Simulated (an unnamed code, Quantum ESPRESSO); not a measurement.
# honeycomb AsSb, 1 layer in a field-effect set-up, part 2 of 8

Aim: where the induced charge goes and how the bands change when honeycomb AsSb, 1 layer is doped by a gate.

Quantum ESPRESSO 7.5; plane-wave DFT, PBE, GBRV ultrasoft pseudopotentials; geometry by the unnamed code with PAW datasets.

So far: Set-up; Relaxation with the unnamed code.

**3. Self-consistent run: neutral sheet, no gate**

The neutral sheet is the reference for densities and bands.

Level of this step: plane-wave DFT, PBE, GBRV ultrasoft pseudopotentials (Quantum ESPRESSO 7.5).

The input, g0.in:

```
&control
  prefix = 'g0'
  outdir = './out'
  pseudo_dir = './pseudo'
  calculation = 'scf'
  tprnfor = .true.
  tefield = .true.
  dipfield = .true.
/
&system
  ibrav = 0
  nat = 2
  ntyp = 2
  ecutwfc = 40
  ecutrho = 200
  occupations = 'smearing'
  smearing = 'fd'
  degauss = 0.004
  edir = 3
  emaxpos = 0.234599
  eopreg = 0.01
  eamp = 0.0
  nbnd = 16
/
&electrons
  conv_thr = 1e-07
  mixing_beta = 0.4
  electron_maxstep = 120
  mixing_mode = 'local-TF'
/
ATOMIC_SPECIES
  Sb  121.7600  sb_pbe_v1.4.uspp.F.UPF
  As  74.9216  as_pbe_v1.uspp.F.UPF
CELL_PARAMETERS angstrom
  3.86416307856047 0.00000000000000 -0.00000000000000
  -1.93208153928023 3.34646339039925 0.00000000000000
  -0.00000000000000 0.00000000000000 23.52000000000000
ATOMIC_POSITIONS crystal
  Sb  0.666666666667 0.333333333333 0.467921245202
  As  0.333333333333 0.666666666667 0.532078754798
K_POINTS automatic
  12 12 1 0 0 0
```

On the command line:

```bash
$ OMP_NUM_THREADS=1 mpirun -n 4 pw.x -nk 4 -in g0.in > g0.out
```

The program printed:

```text
Program PWSCF v.7.5 starts
[citation notice left out]

     Parallel version (MPI & OpenMP), running on       4 processor cores
     Number of MPI processes:                 4
     Threads/MPI process:                     1

     MPI processes distributed on     1 nodes
[...]
Current dimensions of program PWSCF are:
     Max number of different atomic species (ntypx) = 10
     Max number of k-points (npk) =  40000
     Max angular momentum in pseudopotentials (lmaxx) =  4
     Presently no symmetry can be used with electric field

     K-points division:     npool     =       4
     Subspace diagonalization in iterative solution of the eigenvalue problem:
     a serial algorithm will be used

     G-vector sticks info
     --------------------
     sticks:   dense  smooth     PW     G-vecs:    dense   smooth      PW
     Sum         745     583    199                98313    70205   12923

     Using Slab Decomposition

     bravais-lattice index     =            0
     lattice parameter (alat)  =       7.3022  a.u.
     unit-cell volume          =    2052.4635 (a.u.)^3
     number of atoms/cell      =            2
     number of atomic types    =            2
     number of electrons       =        20.00
     number of Kohn-Sham states=           16
     kinetic-energy cutoff     =      40.0000  Ry
     charge density cutoff     =     200.0000  Ry
     scf convergence threshold =      1.0E-07
     mixing beta               =       0.4000
     number of iterations used =            8  local-TF  mixing
     Exchange-correlation= SLA  PW   PBE  PBE
                           (   1   4   3   4   0   0   0)

     celldm(1)=   7.302210  celldm(2)=   0.000000  celldm(3)=   0.000000
     celldm(4)=   0.000000  celldm(5)=   0.000000  celldm(6)=   0.000000

     crystal axes: (cart. coord. in units of alat)
               a(1) = (   1.000000   0.000000  -0.000000 )
               a(2) = (  -0.500000   0.866025   0.000000 )
               a(3) = (  -0.000000   0.000000   6.086700 )

     reciprocal axes: (cart. coord. in units 2 pi/alat)
               b(1) = (  1.000000  0.577350  0.000000 )
               b(2) = ( -0.000000  1.154701 -0.000000 )
               b(3) = (  0.000000  0.000000  0.164293 )

     PseudoPot. # 1 for Sb read from file:
     ./pseudo/sb_pbe_v1.4.uspp.F.UPF
     Pseudo is Ultrasoft + core correction, Zval = 15.0
     Generated by new atomic code, or converted to UPF format
     Using radial grid of  891 points,  6 beta functions with:
                l(1) =   0
                l(2) =   0
                l(3) =   1
                l(4) =   1
                l(5) =   2
                l(6) =   2
     Q(r) pseudized with  8 coefficients,  rinner =    1.350   1.350   1.350
                                                       1.350   1.350

     PseudoPot. # 2 for As read from file:
     ./pseudo/as_pbe_v1.uspp.F.UPF
     Pseudo is Ultrasoft + core correction, Zval =  5.0
     Generated by new atomic code, or converted to UPF format
     Using radial grid of  875 points,  6 beta functions with:
                l(1) =   0
                l(2) =   0
                l(3) =   1
                l(4) =   1
                l(5) =   2
                l(6) =   2
     Q(r) pseudized with  8 coefficients,  rinner =    1.300   1.300   1.300
                                                       1.300   1.300

     atomic species   valence    mass     pseudopotential
     Sb               15.00   121.76000     Sb( 1.00)
     As                5.00    74.92160     As( 1.00)

     No symmetry found

   Cartesian axes

     site n.     atom                  positions (alat units)
         1        Sb     tau(   1) = (   0.5000000   0.2886751   2.8480961  )
         2        As     tau(   2) = (  -0.0000000   0.5773503   3.2386036  )

     number of k points=    74  Fermi-Dirac smearing, width (Ry)=  0.0040
                       cart. coord. in units 2pi/alat
        k(    1) = (   0.0000000   0.0000000   0.0000000), wk =   0.0138889
        k(    2) = (   0.0000000   0.0962250   0.0000000), wk =   0.0277778
        k(    3) = (   0.0000000   0.1924501   0.0000000), wk =   0.0277778
        k(    4) = (   0.0000000   0.2886751   0.0000000), wk =   0.0277778
        k(    5) = (   0.0000000   0.3849002   0.0000000), wk =   0.0277778
        k(    6) = (   0.0000000   0.4811252   0.0000000), wk =   0.0277778
        k(    7) = (   0.0000000  -0.5773503   0.0000000), wk =   0.0138889
        k(    8) = (   0.0833333   0.0481125   0.0000000), wk =   0.0277778
        k(    9) = (   0.0833333   0.1443376   0.0000000), wk =   0.0277778
        k(   10) = (   0.0833333   0.2405626   0.0000000), wk =   0.0277778
[...]
k(   74) = (  -0.5000000  -0.8660254   0.0000000), wk =   0.0138889

     Dense  grid:    98313 G-vectors     FFT dimensions: (  36,  36, 216)

     Smooth grid:    70205 G-vectors     FFT dimensions: (  30,  30, 180)

     Initial potential from superposition of free atoms

     starting charge      18.9997, renormalised to      20.0000

     negative rho (up, down):  5.281E-04 0.000E+00

     Adding external electric field

     Computed dipole along edir(3) :
        Dipole               -0.7499 Ry au,         -1.9060 Debye
        Dipole field         -0.0046 Ry au,

        Potential amp.        0.4040 Ry
        Total length         44.0019 bohr

     Starting wfcs are   13 randomized atomic wfcs +    3 random wfcs

     Self-consistent Calculation

     iteration #  1     ecut=    40.00 Ry     beta= 0.40
     Davidson diagonalization with overlap
     ethr =  1.00E-02,  avg # of iterations =  7.2

     negative rho (up, down):  1.373E-02 0.000E+00

     Adding external electric field

     Computed dipole along edir(3) :
        Dipole               -0.3765 Ry au,         -0.9570 Debye
        Dipole field         -0.0023 Ry au,

        Potential amp.        0.2029 Ry
        Total length         44.0019 bohr

     total energy              =    -225.35908811 Ry
     estimated scf accuracy    <       0.92991747 Ry

     iteration #  2     ecut=    40.00 Ry     beta= 0.40
[...]
negative rho (up, down):  3.432E-02 0.000E+00

[...]
negative rho (up, down):  3.089E-02 0.000E+00

[...]
Dipole                0.4445 Ry au,          1.1299 Debye
[...]
total energy              =    -225.22054386 Ry
     estimated scf accuracy    <       0.00437534 Ry

     iteration #  6     ecut=    40.00 Ry     beta= 0.40
[...]
negative rho (up, down):  2.353E-02 0.000E+00

[...]
Dipole                0.4121 Ry au,          1.0474 Debye
[...]
total energy              =    -225.21930209 Ry
     estimated scf accuracy    <       0.00368260 Ry

     iteration #  7     ecut=    40.00 Ry     beta= 0.40
[...]
negative rho (up, down):  1.600E-02 0.000E+00

[...]
Dipole                0.2105 Ry au,          0.5350 Debye
[...]
total energy              =    -225.21777228 Ry
     estimated scf accuracy    <       0.00278939 Ry

     iteration #  8     ecut=    40.00 Ry     beta= 0.40
[...]
negative rho (up, down):  1.040E-02 0.000E+00

[...]
Dipole                0.0266 Ry au,          0.0676 Debye
[...]
total energy              =    -225.21697153 Ry
     estimated scf accuracy    <       0.00201516 Ry

     iteration #  9     ecut=    40.00 Ry     beta= 0.40
[...]
negative rho (up, down):  8.804E-03 0.000E+00

[...]
Dipole               -0.0347 Ry au,         -0.0882 Debye
[...]
total energy              =    -225.21680960 Ry
     estimated scf accuracy    <       0.00047552 Ry

     iteration # 10     ecut=    40.00 Ry     beta= 0.40
[...]
c_bands:  1 eigenvalues not converged
[...]
negative rho (up, down):  2.647E-03 0.000E+00

[...]
Dipole               -0.0256 Ry au,         -0.0652 Debye
[...]
total energy              =    -225.21671086 Ry
     estimated scf accuracy    <       0.00015050 Ry

     iteration # 11     ecut=    40.00 Ry     beta= 0.40
[...]
negative rho (up, down):  2.846E-03 0.000E+00

[...]
Dipole               -0.0358 Ry au,         -0.0911 Debye
[...]
total energy              =    -225.21672916 Ry
     estimated scf accuracy    <       0.00006886 Ry

     iteration # 12     ecut=    40.00 Ry     beta= 0.40
[...]
negative rho (up, down):  7.285E-04 0.000E+00

[...]
Dipole               -0.0453 Ry au,         -0.1151 Debye
[...]
total energy              =    -225.21671766 Ry
     estimated scf accuracy    <       0.00001828 Ry

     iteration # 13     ecut=    40.00 Ry     beta= 0.40
[...]
negative rho (up, down):  4.591E-04 0.000E+00

[...]
Dipole               -0.0444 Ry au,         -0.1128 Debye
[...]
total energy              =    -225.21671612 Ry
     estimated scf accuracy    <       0.00000160 Ry

     iteration # 14     ecut=    40.00 Ry     beta= 0.40
[...]
negative rho (up, down):  4.318E-04 0.000E+00

[...]
Dipole               -0.0457 Ry au,         -0.1161 Debye
[...]
total energy              =    -225.21671640 Ry
     estimated scf accuracy    <       0.00000096 Ry

     iteration # 15     ecut=    40.00 Ry     beta= 0.40
[...]
negative rho (up, down):  3.858E-04 0.000E+00

[...]
Dipole               -0.0461 Ry au,         -0.1171 Debye
[...]
total energy              =    -225.21671617 Ry
     estimated scf accuracy    <       0.00000034 Ry

     iteration # 16     ecut=    40.00 Ry     beta= 0.40
[...]
negative rho (up, down):  3.804E-04 0.000E+00

[...]
Dipole               -0.0474 Ry au,         -0.1206 Debye
[...]
End of self-consistent calculation

          k = 0.0000 0.0000 0.0000 (  8819 PWs)   bands (ev):

   -31.4254 -31.4254 -31.3563 -31.3563 -31.3386 -15.2695  -9.6349  -3.4761
    -2.9665  -2.9665  -1.2262   0.3557   0.3557   1.5830   1.9164   2.3637

          k = 0.0000 0.0962 0.0000 (  8851 PWs)   bands (ev):

   -31.4255 -31.4242 -31.3569 -31.3564 -31.3380 -15.1894  -9.6267  -3.7352
    -3.4381  -3.1405  -0.6579   0.1896   0.5242   1.6940   2.0140   2.4562

          k = 0.0000 0.1925 0.0000 (  8799 PWs)   bands (ev):

   -31.4259 -31.4211 -31.3585 -31.3568 -31.3363 -14.9524  -9.6398  -4.8807
    -3.5344  -3.3638  -0.8542   0.6685   0.8552   1.9963   2.2864   2.7178

          k = 0.0000 0.2887 0.0000 (  8787 PWs)   bands (ev):

   -31.4265 -31.4169 -31.3606 -31.3573 -31.3338 -14.5705  -9.7939  -5.7706
    -3.9595  -3.3859  -1.3410   0.9099   1.0898   2.3337   2.7164   3.1484

          k = 0.0000 0.3849 0.0000 (  8751 PWs)   bands (ev):

   -31.4272 -31.4126 -31.3628 -31.3578 -31.3314 -14.0751 -10.2154  -6.1778
    -4.3091  -3.6890  -1.4637   0.5521   1.1616   2.8420   3.1512   3.6255

          k = 0.0000 0.4811 0.0000 (  8740 PWs)   bands (ev):

   -31.4277 -31.4095 -31.3643 -31.3581 -31.3295 -13.5561 -10.7927  -6.1668
    -4.5332  -4.1487  -1.2967   0.1409   1.1509   2.9006   3.7376   4.3063

[...]
the Fermi energy is    -2.2455 ev

!    total energy              =    -225.21671614 Ry
     estimated scf accuracy    <       0.00000008 Ry
     smearing contrib. (-TS)   =      -0.00000001 Ry
     internal energy E=F+TS    =    -225.21671614 Ry

     The total energy is F=E-TS. E is the sum of the following terms:
     one-electron contribution =    -707.01835800 Ry
     hartree contribution      =     356.08855429 Ry
     xc contribution           =     -75.51512027 Ry
     ewald contribution        =     201.22819407 Ry
     electric field correction =       0.00001378 Ry

     convergence has been achieved in  16 iterations

     negative rho (up, down):  3.804E-04 0.000E+00

     Forces acting on atoms (cartesian axes, Ry/au):

     atom    1 type  1   force =     0.00000036    0.00000034   -0.00238123
     atom    2 type  2   force =    -0.00000036   -0.00000034    0.00238123

     Total force =     0.003368     Total SCF correction =     0.001252
     SCF correction compared to forces is large: reduce conv_thr to get better values

[...]
=------------------------------------------------------------------------------=
   JOB DONE.
=------------------------------------------------------------------------------=
[key lines of the parts left out:]
Dipole field         -0.0003 Ry au,
```

Numbers from this step:

| Item | Value |
| --- | --- |
| free energy | -3064.2295 eV |
| Fermi energy | -2.245 eV |
| dipole along the normal | -0.02511 e·Å |
| valence top, on the run's zero | -2.967 eV |
| conduction bottom, on the run's zero | -1.464 eV |
| gap by band count | 1.503 eV |

The run needed 16 iterations to bring the estimated error under 1e-07 Ry.

**4. Density by pp.x**

plot_num = 0 writes the valence density.

The input, g0.rho.in:

```
&inputpp
  prefix = 'g0'
  outdir = './out'
  filplot = 'g0.rho.dat'
  plot_num = 0
/
```

On the command line:

```bash
$ OMP_NUM_THREADS=1 mpirun -n 4 pp.x -in g0.rho.in > g0.rho.out
```

The program printed:

```text
[banner, memory and clock lines left out]
Program POST-PROC v.7.5 starts

          URL

     ./out/g0.save/

     IMPORTANT: XC functional enforced from input :
     Exchange-correlation= PBE
                           (   1   4   3   4   0   0   0)
     Any further DFT definition will be discarded
     Please, verify this is what you really want

     negative rho (up, down):  3.804E-04 0.000E+00

     Adding external electric field

     Computed dipole along edir(3) :
        Dipole               -0.0474 Ry au,         -0.1206 Debye
        Dipole field         -0.0003 Ry au,

        Potential amp.        0.0256 Ry
        Total length         44.0019 bohr

     Calling punch_plot, plot_num =   0
     Writing data to file  g0.rho.dat
     Message from routine chdens:
     namelist plot not found or invalid, exiting
```

This step gave:

```
electrons by integration : 20.00 e
```

Mean over planes. Table of valence density, planar mean by z:

z (Å), valence density, planar mean (e/Å³) and a bar:
```
        7       0.00 
        8       0.00 
        9       0.01 
       10       0.12 ###
       11       1.11 ##############################
       12       0.29 ########
       13       0.18 #####
       14       0.03 #
       15       0.00 
       16       0.00
```

Valence density in the ca plane at fractional y = 0.333, with atoms of Sb within 0.2 Å of it. It is the smooth field of the valence electrons, not physical close to the nuclei.

Ten steps, logarithmic in the rise over the least value, from '0' (0 e/Å³) to '9' (13 e/Å³), each cell a mean:
```
00000000000000000123332211000000000000000000
00000000000000001246764211000000000000000000
00000000000000001358985310000000000000000000
00000000000000001359995310000000000000000000
00000000000000001246764211000000000000000000
00000000000000000123332211000000000000000000
00000000000000000011222221100000000000000000
00000000000000000001112222110000000000000000
00000000000000000001111222110000000000000000
00000000000000000011122221100000000000000000
```
Columns run along c (16.0 Å, from fractional 0.16 to 0.84 of the cell), rows up along a (3.9 Å). Atoms in or near the plane, at fractional coordinates: Sb at (0.47, 0.67).

**5. Electrostatic potential**

The neutral sheet's potential is written as the reference.

The input, g0.pot.in:

```
&inputpp
  prefix = 'g0'
  outdir = './out'
  filplot = 'g0.pot.dat'
  plot_num = 11
/
```

On the command line:

```bash
$ OMP_NUM_THREADS=1 mpirun -n 4 pp.x -in g0.pot.in > g0.pot.out
```

(Part 2 of 8 ends here.)

[Logs are printed without paths, hosts, clocks, repeated set-up lines and the standing remarks that a program may print on its own settings, such as how far it seeks lower states.]

[Hosts, paths, dates, database ids (printed as entryN), source tags and the programs' standing remarks are cut or masked in the printed files.]

[Maps of the electrostatic potential energy from the unnamed code leave out the sawtooth potential of an applied field or a dipole correction, so their vacuum need not be flat; planar profiles and work functions include it.]
